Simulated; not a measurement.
# Calculated records

### Structural relaxation of generalised stacking fault on (111) (glide set) of a GaP-AlP solid solution (72 atoms)

The cell holds 72 atoms: 18 Al, 36 P and 18 Ga. Its edges and angles: a = 6.683 Å, b = 11.576 Å, c = 19.111 Å, α = 90.0°, β = 88.3°, γ = 90.0°. It derives from GaP and AlP. zinc-blende GaP (a = 5.4569 A), cell with z along [111], 1 x 3 x 2 periods; the third cell vector is tilted by 0.083 of 1/2[11-2] and lengthened by 0.2 A, so the cell holds one fault (glide set); displaced by a Gaussian of 0.01 A; 18 of 36 Ga sites given to Al at random (lattice constant by Vegard's rule between GaP and AlP); then relaxed. The structure's axis is c.

| Property | Result |
| --- | --- |
| method | Kohn-Sham DFT, PBE, PAW (set soft_2), plane waves |
| program | unnamed code |
| settings of one run | cutoff 420 eV, 2×1×1 k-mesh, Gaussian occupations, smearing width 0.05 eV, threads 4, repeats 1×1×1 |
| cost | 3 runs, 2.8 min in all on 4 threads of Arm Neoverse V1, shared host (the runs of this entry) |
| notes | The host structure and its lattice constant were typed by rule, without a check against the phase diagram. |
| energy change in the relaxation | -59.94 meV/atom |
| r.m.s. displacement | 0.1729 Å |
| largest displacement | 0.3011 Å |
| free energy per atom | -1458.4556 eV/atom |
| density | 3.209 g/cm³ |
| pressure | 1.587 GPa |
| r.m.s. force component | 0.00402 eV/Å |
| spacing of highest filled and lowest empty level | 1.426 eV |
| wall time of the 3 DFT runs | 2.8 min |

Relaxation lowers the energy by 59.9 meV/atom and moves atoms by 0.17 Å r.m.s.; the r.m.s. force component goes from 0.39 to 0.0040 eV/Å. By the final cutoffs 0 of 138 bonded pairs parted and 6 joined. Afterwards all atoms of each element have one and the same coordination, so bonds have reconnected across the defect, which no longer shows in the counts. Layers on the two sides of the fault moved in opposite directions along the plane, so much of the imposed slip has spread into a shear of the crystal. From the first step to the last the energy fell by 4.316 eV, and the largest move was 0.30 Å (Al15, with 1 other atom within 2 % of it).

[Hosts, paths, dates, database ids (printed as entryN), source tags and the programs' standing remarks are cut or masked in the printed files.]
